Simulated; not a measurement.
# SnH2C (chair-type functionalised monolayer): band gap by G0W0 on HSE06, part 2 of 2

How far does one-shot GW move the HSE06 gap of SnH2C (chair-type functionalised monolayer)?

HSE06, then G0W0 on it, plane waves, PAW. Known limits of the many-body steps: not at the basis limit; coarse mesh for a sheet; no spin-orbit coupling.

So far. Step 2 (HSE06 levels on the mesh and at the corners of the zone): The gap is direct, at Γ.

In doubt: masses and optical values from hybrid runs of this build are listed as unsure, which bears on the screening that GW takes from such a start.

## 3. One-shot GW

Now the one-shot GW correction: screening in the RPA, then the self-energy of the levels asked for. This step takes PAW set soft_1 files.

This step: G0W0 on HSE06, plane waves, PAW; PAW set soft_1.

input.yaml reads:

```yaml
crystal:
  lattice:
    - [3.6052135561, 0.0, 0.0]
    - [-1.8026067781, 3.1222065257, 0.0]
    - [0.0, 0.0, 30.2]
  atoms:
    - { symbol: C, position: [0.3333333333, 0.6666666667, 0.5214790811] }
    - { symbol: Sn, position: [0.6666666667, 0.3333333333, 0.4994250545] }
    - { symbol: H, position: [0.3333333333, 0.6666666667, 0.5579564169] }
    - { symbol: H, position: [0.6666666667, 0.3333333333, 0.4420435831] }
  periodic: [true, true, false]
kpoints:
  mp_grid: { grid: [6, 6, 1] }
hamiltonian:
  xc: hse06
  pseudopotentials: { kind: paw, paw: { folder: soft_1 } }
scf:
  occupations: { method: fixed }
gw:
  n_empty_bands: 306
  ecut_chi: 54.0
  qp_bands: [v2, c2]
  qp_kpoints: band_edges
  screening: { model: contour_deformation }
```

Started as:

```
> dft run input.yaml --threads 4 --pin off --max-ram 17510MiB --backend cpu --events-out ev --progress --plain --runs-dir out
```

Numbers of over 12 decimals in the logs are rounded to 6 here.

Log:

```text
[...]
Crystal: 4 atoms, lattice volume = 339.938 Å³
Basis set: ecut = 420 eV, 6557 PW (Γ)
Bands: 14, of which v1, the nominal top of the filled ones, is band 10 counted from 1 (9 counted from 0)
Symmetry: 6 space group operations
[...]
k-points: 7 of 36 (time reversal used)
[...]
SCF iter   6: F=-6305.630356 eV  HF=-6305.630276 eV  |F-HF|=7.99e-5  |Δ(HF+E_count)|=   1.70e-4  Δρ=2.80e-4  dr2=1.07e-4  ethr=1.97e-5  ⟨swp⟩=4.6  Hψ=280  notcnv=0  defer=4
SCF 1 stopped early in 6 iterations: F = -6305.630356 eV  dr2 = 1.07e-4
[...]
Frozen-core exchange: fock
SCF iter   1: F=—  HF=-6309.869778 eV  |F-HF|=—  |Δ(HF+E_count)|=         —  Δρ=2.22e-3  dr2=8.57e-3  ethr=5.37e-6  ⟨swp⟩=14.1  Hψ=643  notcnv=0
[...]
SCF iter   5: F=-6309.872120 eV  HF=-6309.872122 eV  |F-HF|=1.25e-6  |Δ(HF+E_count)|=   5.65e-5  Δρ=2.50e-5  dr2=2.31e-6  ethr=2.88e-8  ⟨swp⟩=6.1  Hψ=421  notcnv=0  defer=4
SCF 2 stopped early in 5 iterations: F = -6309.872120 eV  dr2 = 2.31e-6
[...]
hybrid outer 1: dexx = +5.621e-3 eV, tail = 2.11e-5 eV
[...]
Frozen-core exchange: fock
SCF iter   1: F=—  HF=-6309.872046 eV  |F-HF|=—  |Δ(HF+E_count)|=         —  Δρ=1.68e-5  dr2=9.45e-7  ethr=5.26e-7  ⟨swp⟩=3.9  Hψ=256  notcnv=0
[...]
SCF iter   3: F=-6309.872047 eV  HF=-6309.872047 eV  |F-HF|=4.22e-8  |Δ(HF+E_count)|=   4.22e-7  Δρ=3.62e-6  dr2=5.32e-8  ethr=1.22e-9  ⟨swp⟩=4.9  Hψ=322  notcnv=0  defer=3
SCF 3 converged in 3 iterations: F = -6309.872047 eV  dr2 = 5.32e-8
[...]
NSCF: frozen V_eff on 7 k-points
Exchange-term sweep: 0 of 7 (spin, k) points
Exchange-term sweep: 1 of 7 (spin, k) points
Exchange-term sweep: 2 of 7 (spin, k) points
Exchange-term sweep: 3 of 7 (spin, k) points
Exchange-term sweep: 4 of 7 (spin, k) points
Exchange-term sweep: 5 of 7 (spin, k) points
Exchange-term sweep: 6 of 7 (spin, k) points
Exchange-term sweep: 7 of 7 (spin, k) points
G₀W₀ screening: q 1/7
[... further progress lines ...]
[...]
Free energy (F): -6309.872046 eV
Frozen-core exchange: fock
[...]
Internal energy: -6309.872046 eV  (E = F + TS)
E sigma→0 (E₀):  -6309.872046 eV
Fermi energy:    -5.403575 eV
[...]
--- Band table (eV; the first three rows and the last of 7) ---
  k-point 0: bands = [... 6 lower, -12.8069, -8.0324, -5.4036, -5.4036, -2.3592, -0.9046]
  k-point 1: bands = [... 6 lower, -12.6501, -8.0565, -7.2117, -5.9151, -1.2817, -0.3578]
  k-point 2: bands = [... 6 lower, -12.5356, -9.5913, -7.9409, -6.7490, -1.0896, 0.4047]
  k-point 6: bands = [... 6 lower, -12.7117, -9.8021, -9.3428, -7.9351, 0.2883, 1.4298]
  the weakly bound empty levels are not read free of the cell's end (exact_exchange)
  guard bands above this table: 2 of the run's 14 bands. The solve was not asked for them (output.publish_guard_bands: true or output.eigenvalues: true publishes all)
--- G₀W₀: contour deformation, 6 samples at zero and on the imaginary axis and 2 off it, 36 q-points, 306 empty bands' worth ---
  eigenvalues of the whole cell's RPA ε∞ on this k-mesh (on a slab, of 1 + 4πα/V) = 1.1065, 1.6660, 1.6660; static W/v taken at q = 0 is 0.734154
  bands read: the sum over 316 bands ends inside a degenerate multiplet in 1 slot, whose members it reads at an even weight; the widest, k=0: bands 316 to 317 (counted from 1) at 1/2 each
  gw.qp_kpoints: band_edges: 4 of 7 stored k-points solved, in 1 pass; an edge of the gap read off the rows below is read off those points alone
    valence top: of the k-points left out ik 4 came nearest to being solved in a further pass, in band 10 (counted from 1, as in the quasiparticle table): it holds the edge there only if its correction is more favourable than any solved in that band by at least 1.652 eV; those differ by 0.123 eV
    conduction bottom: of the k-points left out ik 4 came nearest to being solved in a further pass, in band 12 (counted from 1, as in the quasiparticle table): it holds the edge there only if its correction is more favourable than any solved in that band by at least 2.285 eV; those differ by 0.579 eV
    ik  band        ε_KS         Σx   Σc(E_QP)       V_xc       Z   E_QP_lin       E_QP  E_QP is
     0     9     -5.4036   -17.8701     1.5167   -16.1829  0.7981    -5.5745    -5.5741  root
     0    10     -5.4036   -17.8701     1.5167   -16.1829  0.7981    -5.5745    -5.5741  root
     0    11     -2.3592    -7.5385    -2.5991   -10.9821  0.8347    -1.5046    -1.5147  root
     0    12     -0.9046    -1.8303    -1.1392    -3.2761  0.9148    -0.5972    -0.5981  root
     1     9     -7.2117   -17.1909     1.7910   -15.0434  0.7896    -7.5703    -7.5682  root
     1    10     -5.9151   -17.6574     1.6161   -15.8245  0.7960    -6.1325    -6.1318  root
     1    11     -1.2817    -5.0017    -2.2633    -7.9680  0.8524    -0.5718    -0.5787  root
     1    12     -0.3578    -3.5771    -1.5334    -5.6070  0.8913     0.1413     0.1386  root
     2     9     -7.9409   -16.6580     2.1407   -13.7307  0.7932    -8.7392    -8.7275  root
     2    10     -6.7490   -17.4231     1.8136   -15.3344  0.7911    -7.0252    -7.0240  root
     2    11     -1.0896    -6.6360    -2.8714   -10.3212  0.8330    -0.2655    -0.2757  root
     2    12      0.4047    -3.2375    -2.0356    -5.8791  0.8706     1.0157     1.0107  root
     3     9     -8.0192   -16.5461     2.1071   -13.6331  0.7926    -8.8376    -8.8251  root
     3    10     -7.1048   -17.3391     1.9021   -15.1439  0.7889    -7.3994    -7.3980  root
     3    11     -1.2560    -7.2292    -2.9390   -11.0096  0.8277    -0.4036    -0.4146  root
     3    12      0.3635    -5.4409    -2.8804    -9.2071  0.8359     1.2621     1.2492  root
```

The job ended after 5.8 min (4 threads of Arm Neoverse V1, shared host; peak memory 2.1 GiB).

Numbers from this step:

| Quantity | Value |
| --- | --- |
| bands summed | 316 |
| plane waves in the screening matrix | 301 |
| q-points in the mesh | 36 |
| G0W0 gap on the mesh | 4.059 eV |
| k of the valence top | 0, 0, 0 |
| k of the conduction bottom | 0, 0, 0 |
| starting gap on the mesh | 3.044 eV |
| Z at the valence top | 0.7981 |
| Z at the conduction bottom | 0.8347 |
| least direct G0W0 gap on the computed points | 4.059 eV |

The gap on the mesh goes from 3.04 eV to 4.06 eV, a correction of +1.02 eV. Between the two edge states, bare exchange in place of the xc potential would open the gap by 5.13 eV, and correlation takes back 4.12 eV.

Limits: finite bands, cutoff and mesh; coarse mesh for a sheet; no spin-orbit coupling. v1 is the top filled band, c1 the lowest empty one. Levels before and after the correction, in eV, zero at the valence-band top of each column:

```tsv
	conduction bottom	valence top
HSE06	3.04	0.00
G0W0	4.06	0.00
```

```tsv
	level	occupation	energy (eV)
HSE06	Γ v2-v1	2	0.000
HSE06	Γ c1	0	3.044
HSE06	Γ c2	0	4.499
G0W0	Γ v2-v1	2	0.000
G0W0	Γ c1	0	4.059
G0W0	Γ c2	0	4.976
```

How the two edges are built up, in eV (the quasiparticle level is the starting level plus Σx plus Σc less Vxc):

```tsv
run	edge	start	Σx	Σc	Vxc	Z	QP
G0W0	valence top	-5.40	-17.87	1.52	-16.18	0.80	-5.57
G0W0	conduction bottom	-2.36	-7.54	-2.60	-10.98	0.83	-1.51
```

For a hybrid start, Vxc holds its share of exact exchange.

## 4. What came out

| Item | Value |
| --- | --- |
| HSE06 gap | 3.04 eV, direct |
| G0W0 gap on the mesh | 4.06 eV, from k = Γ to k = Γ |
| GW settings | 6×6×1 mesh, 306 empty bands, screening to 54 eV, PAW set soft_1 files |
| known limits | not at the basis limit; coarse mesh for a sheet; no spin-orbit coupling |

The correction moves the gap on the mesh from 3.04 eV to 4.06 eV (+1.02 eV): the valence edge shifts by −0.17 eV and the conduction edge by +0.84 eV on the run's own scale; in a sheet such absolute shifts are far from their band limit. Z is 0.80 and 0.83 at the edges, as usual for well-defined quasiparticles. The GW step took 5.8 min, about 4.7 times the 73 s of the HSE06 step. Bands and cutoff are finite, so the gap is not at the basis limit. The miss can reach some tenths of an eV and take either sign; the mesh is an error of its own. The mesh in the plane is coarse for a sheet; gap and any exciton binding can still move on denser ones. The many-body steps are scalar-relativistic: spin-orbit coupling is not in them.

[Paths, hosts, dates, memory and timing lines, banners, echoed tables and standing remarks are left out of the program output.]

[Logs are printed without paths, hosts, clocks, repeated set-up lines and the standing remarks that a program may print on its own settings, such as how far it seeks lower states.]

[Runs of the session that timed out or met a known fault of the program may be left out.]

[Cells called generated may have been cut or substituted from an entry of the Crystallography Open Database or the Materials Project.]

[Hosts, paths, dates, database ids (printed as entryN), source tags and the programs' standing remarks are cut or masked in the printed files.]
